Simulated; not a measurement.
# The puckered SnS bilayer (AB) between two gates, part 2 of 2

How do the bands of the puckered SnS bilayer (AB) follow a displacement field between two gates?

Plane-wave DFT, PBE-D3(BJ), built-in PAW.

So far, gap along the path (eV): step 3 (gated layer, displacement field 0, start network) 1.18; step 4 (displacement field 0.905 V/nm) 1.18; step 5 (displacement field 1.81 V/nm) 1.17; step 6 (displacement field 2.71 V/nm) 1.16.

### 7. Gated layer, displacement field 3.62 V/nm

File input.yaml:

```yaml
crystal:
  lattice:
    - [4.1783794672, 0.0, 0.0]
    - [0.0, 4.0418279407, 0.0]
    - [0.0, 0.0, 46.8380209556]
  atoms:
    - { symbol: Sn, position: [0.0292678552, 0.0, 0.4088558741] }
    - { symbol: S, position: [0.4669855454, 0.5, 0.4156443626] }
    - { symbol: S, position: [0.9677864851, 0.0, 0.4639570148] }
    - { symbol: Sn, position: [0.5359601143, 0.5, 0.4708309257] }
    - { symbol: Sn, position: [0.0359601143, 0.5, 0.5291690743] }
    - { symbol: S, position: [0.4677864851, 0.0, 0.5360429852] }
    - { symbol: S, position: [0.9669855454, 0.5, 0.5843556374] }
    - { symbol: Sn, position: [0.5292678552, 0.0, 0.5911441259] }
  periodic: [true, true, false]
  symmetry: { detect: true }
kpoints:
  mp_grid: { grid: [18, 18, 1] }
  band_path:
    path:
      - [0, 0, 0]
      - [0.5, 0, 0]
      - [0.5, 0.5, 0]
      - [0, 0, 0]
      - [0, 0.5, 0]
      - [0.5, 0.5, 0]
    npoints: 16
hamiltonian:
  xc: pbe
  dispersion: d3bj
scf:
  occupations: { method: fermi_dirac, width: 0.02585 }
  convergence: { dr2_threshold: 1.0e-10 }
output:
  forces: true
  eigenvalues: true
  dos: { projected: true, e_range: [-3, 3], de: 0.01 }
  write_potential: true
  write_density: true
  volumetric_format: npy
  elf: true
external_charges:
  - { charge: 0, barrier: 10, axis: 3, height: 31.188, sigma: 0.25 }
  - { charge: -0.033777, axis: 3, height: 32.688, sigma: 0.5 }
  - { charge: 0, barrier: 10, axis: 3, height: 15.65, sigma: 0.25 }
  - { charge: 0.033777, axis: 3, height: 14.15, sigma: 0.5 }
```

Command:

```console
$ dft run input.yaml --threads 4 --pin off --max-ram 8192MiB --backend cpu --events-out ev --progress --plain --runs-dir out
```

Run time: 2.6 min. Hardware: 4 threads of Intel Xeon Platinum 8488C (Sapphire Rapids), shared host; peak memory 3.4 GiB.

Running mean over a fixed 2.8 Å (it still follows the layers) of the planar mean; beyond a gate it holds the 10 eV model barrier. Electron's electrostatic potential energy less the Fermi level against z:

```
z (Å)  electron's electrostatic potential energy less the Fermi level (eV)
    4                                                                 12.4
    5                                                                 12.4
    6                                                                 12.4
    7                                                                 12.4
    8                                                                 12.4
    9                                                                 12.4
   10                                                                 12.4
   11                                                                 12.4
   12                                                                 12.4
   13                                                                 12.4
   14                                                                 12.4
   15                                                                 10.1
   16                                                                 6.75
   17                                                                 3.15
   18                                                                0.146
   19                                                                -2.66
   20                                                                -3.33
   21                                                                -3.60
   22                                                                -2.82
   23                                                                -1.84
   24                                                                -2.06
   25                                                                -2.75
   26                                                                -3.64
   27                                                                -2.94
   28                                                                -2.22
   29                                                                 1.21
   30                                                                 4.74
   31                                                                 8.95
   32                                                                 12.9
   33                                                                 15.1
   34                                                                 15.2
   35                                                                 15.3
   36                                                                 15.3
   37                                                                 15.3
   38                                                                 15.3
   39                                                                 15.3
   40                                                                 15.3
   41                                                                 15.3
   42                                                                 15.3
   43                                                                 15.3
```

The gap, the smaller of path and mesh, is 1.150 eV.

### 8. Gated layer, displacement field -1.81 V/nm

Edit input.yaml of step 7 so:

```diff
@@ -43,4 +43,4 @@
   - { charge: 0, barrier: 10, axis: 3, height: 31.188, sigma: 0.25 }
-  - { charge: -0.033777, axis: 3, height: 32.688, sigma: 0.5 }
+  - { charge: 0.016888, axis: 3, height: 32.688, sigma: 0.5 }
   - { charge: 0, barrier: 10, axis: 3, height: 15.65, sigma: 0.25 }
-  - { charge: 0.033777, axis: 3, height: 14.15, sigma: 0.5 }
+  - { charge: -0.016888, axis: 3, height: 14.15, sigma: 0.5 }
```

Run time: 3 min. Hardware: 4 threads; peak memory 3.4 GiB; 12 min of CPU time.

The gap, the smaller of path and mesh, is 1.174 eV.

### 9. The series together

This step: plane-wave DFT, PBE-D3(BJ), built-in PAW; response to a displacement field between two gates.

The potential behind each gate is read from every run and counted from the uncharged case.

Numbers from this step:

```yaml
electrostatic_distance_between_the_gates: 7.954 Å
geometric_distance_between_the_gates: 18.54 Å
```

Electron's potential behind the upper gate less behind the lower, less the value without field. The step of the electron's potential energy between the gates by displacement field D/eps0:

```
displacement field D/eps0 (V/nm)  step of the electron's potential energy between the gates (eV)
                           -1.81                                                           -1.44
                            0.00                                                               0
                            0.90                                                           0.720
                            1.81                                                            1.44
                            2.71                                                            2.16
                            3.62                                                            2.88
```

The smaller of the gaps on the path and on the k-mesh, counted as 0 under 0.03 eV. Gap against displacement field D/eps0:

```
displacement field D/eps0 (V/nm)  gap (eV)
                           -1.81      1.17
                            0.00      1.18
                            0.90      1.18
                            1.81      1.17
                            2.71      1.16
                            3.62      1.15
```

By hand: 3.62 V/nm over the 18.54 Å between the sheets would give 6.71 V in vacuum; the run has 2.88 V, as over 7.95 Å.

### 10. Varying the input

This step: plane-wave DFT, PBE-D3(BJ), built-in PAW.

A run with a changed input: it repeats the earlier run at 0.905 V/nm with basis.xc_grid to 3, kpoints.mp_grid.shift to [0.5, 0.5, 0.0] and kpoints.mp_grid.grid from [18, 18, 1] to [6, 6, 1].

Edit input.yaml of step 8 so:

```diff
@@ -17,3 +17,3 @@
 kpoints:
-  mp_grid: { grid: [18, 18, 1] }
+  mp_grid: { grid: [6, 6, 1], shift: [0.5, 0.5, 0.0] }
   band_path:
@@ -36,3 +36,2 @@
   eigenvalues: true
-  dos: { projected: true, e_range: [-3, 3], de: 0.01 }
   write_potential: true
@@ -40,7 +39,8 @@
   volumetric_format: npy
-  elf: true
 external_charges:
   - { charge: 0, barrier: 10, axis: 3, height: 31.188, sigma: 0.25 }
-  - { charge: 0.016888, axis: 3, height: 32.688, sigma: 0.5 }
+  - { charge: -0.008444, axis: 3, height: 32.688, sigma: 0.5 }
   - { charge: 0, barrier: 10, axis: 3, height: 15.65, sigma: 0.25 }
-  - { charge: -0.016888, axis: 3, height: 14.15, sigma: 0.5 }
+  - { charge: 0.008444, axis: 3, height: 14.15, sigma: 0.5 }
+basis:
+  xc_grid: 3
```

It took 45 s on 4 threads; peak memory 2.4 GiB; 2.9 min of CPU time.

```
                                                                                quantity  this run  earlier run  difference
                                                                 gap along the path (eV)     1.179        1.180     -6.0e-4
                                                 smallest direct gap along the path (eV)     1.180        1.180      8.1e-5
                                                                  gap on the k-mesh (eV)     1.642        1.189        0.45
potential beyond the upper barrier and gate, less the barrier, from the Fermi level (eV)     4.254        4.169       0.085
```

What moves beyond 0.01 in its unit (for the dipole 0.5 % and 5e-5 e·Å): gap on the k-mesh (+0.453 eV) and potential beyond the upper barrier and gate, less the barrier, from the Fermi level (+0.0851 eV).

The change shows in the results, which are not taken further.

### 11. Varying the input

Another changed input: it repeats the earlier run at 0.905 V/nm with scf.occupations.width from 0.02585 removed, scf.occupations.method from fermi_dirac to tetrahedron_uncorrected and scf.mixing.preconditioner to kerker.

Edit input.yaml of step 10 so:

```diff
@@ -17,3 +17,3 @@
 kpoints:
-  mp_grid: { grid: [6, 6, 1], shift: [0.5, 0.5, 0.0] }
+  mp_grid: { grid: [18, 18, 1] }
   band_path:
@@ -31,4 +31,5 @@
 scf:
-  occupations: { method: fermi_dirac, width: 0.02585 }
+  occupations: { method: tetrahedron_uncorrected }
   convergence: { dr2_threshold: 1.0e-10 }
+  mixing: { preconditioner: kerker }
 output:
@@ -44,3 +45 @@
   - { charge: 0.008444, axis: 3, height: 14.15, sigma: 0.5 }
-basis:
-  xc_grid: 3
```

It took 6.7 min on 4 threads; peak memory 2.8 GiB.

This step gave:

```yaml
gap_on_the_k_mesh: 1.189 eV
gap_along_the_path: 1.180 eV
smallest_direct_gap_along_the_path: 1.180 eV
gap_the_smaller_of_path_and_mesh: 1.180 eV
potential_beyond_the_upper_barrier_and_gate_less_the_barrier_from_the_fermi_level: 4.734 eV
```

Electronic bands along the path, in eV, zero at the Fermi level:

```
  point  band 37  band 38  band 39  band 40  band 41  band 42  band 43  band 44
      Γ    -1.88    -1.87    -0.37    -0.31     1.19     2.78     3.19     3.41
halfway    -0.99    -0.87    -0.52    -0.36     1.68     1.77     2.69     2.90
      X    -0.69    -0.67    -0.26    -0.23     1.62     1.65     2.03     2.05
halfway    -1.72    -1.70    -1.14    -1.12     2.18     2.19     3.25     3.26
      S    -1.81    -1.77    -1.71    -1.67     3.03     3.04     3.33     3.39
halfway    -1.34    -1.25    -0.48    -0.42     1.69     2.08     2.63     2.78
      Γ    -1.88    -1.87    -0.37    -0.31     1.19     2.78     3.19     3.41
halfway    -0.88    -0.83    -0.80    -0.52     1.72     2.09     2.42     2.66
      Y    -0.93    -0.58    -0.51    -0.05     1.56     1.72     1.75     1.77
halfway    -1.67    -1.48    -1.36    -1.33     2.10     2.31     3.00     3.13
      S    -1.81    -1.77    -1.71    -1.67     3.03     3.04     3.33     3.39
```

```
                                                                                quantity  this run  earlier run  difference
                                                                 gap along the path (eV)     1.180        1.180     -3.0e-6
                                                 smallest direct gap along the path (eV)     1.180        1.180     -1.6e-5
                                                                  gap on the k-mesh (eV)     1.189        1.189     -3.3e-6
potential beyond the upper barrier and gate, less the barrier, from the Fermi level (eV)     4.734        4.169        0.57
```

What moves beyond 0.01 in its unit (for the dipole 0.5 % and 5e-5 e·Å): potential beyond the upper barrier and gate, less the barrier, from the Fermi level (+0.565 eV).

### 12. Summary of results

| Quantity | Value |
| --- | --- |
| gap with uncharged gates | 1.18 eV |
| electrostatic distance between the gates | 7.95 Å |
| geometric distance between the gates | 18.5 Å |
| gap at 3.62 V/nm | 1.15 eV |

The gap goes from 1.18 to 1.15 eV at 3.6 V/nm. The layers screen the field: the voltage is that of a vacuum gap 10.6 Å narrower than the real distance. The gates are charged sheets behind model barriers, not atoms. Gaps are the smaller of those on the path and on the mesh; band edges between these points would make them smaller still. Spin-orbit coupling is left out, which matters for the bands of elements this heavy.

[Logs are printed without paths, hosts, clocks, repeated set-up lines and the standing remarks that a program may print on its own settings, such as how far it seeks lower states.]

[Hosts, paths, dates, database ids (printed as entryN), source tags and the programs' standing remarks are cut or masked in the printed files.]

[Maps of the electrostatic potential energy from the program leave out the sawtooth potential of an applied field or a dipole correction, so their vacuum need not be flat; planar profiles and work functions include it.]
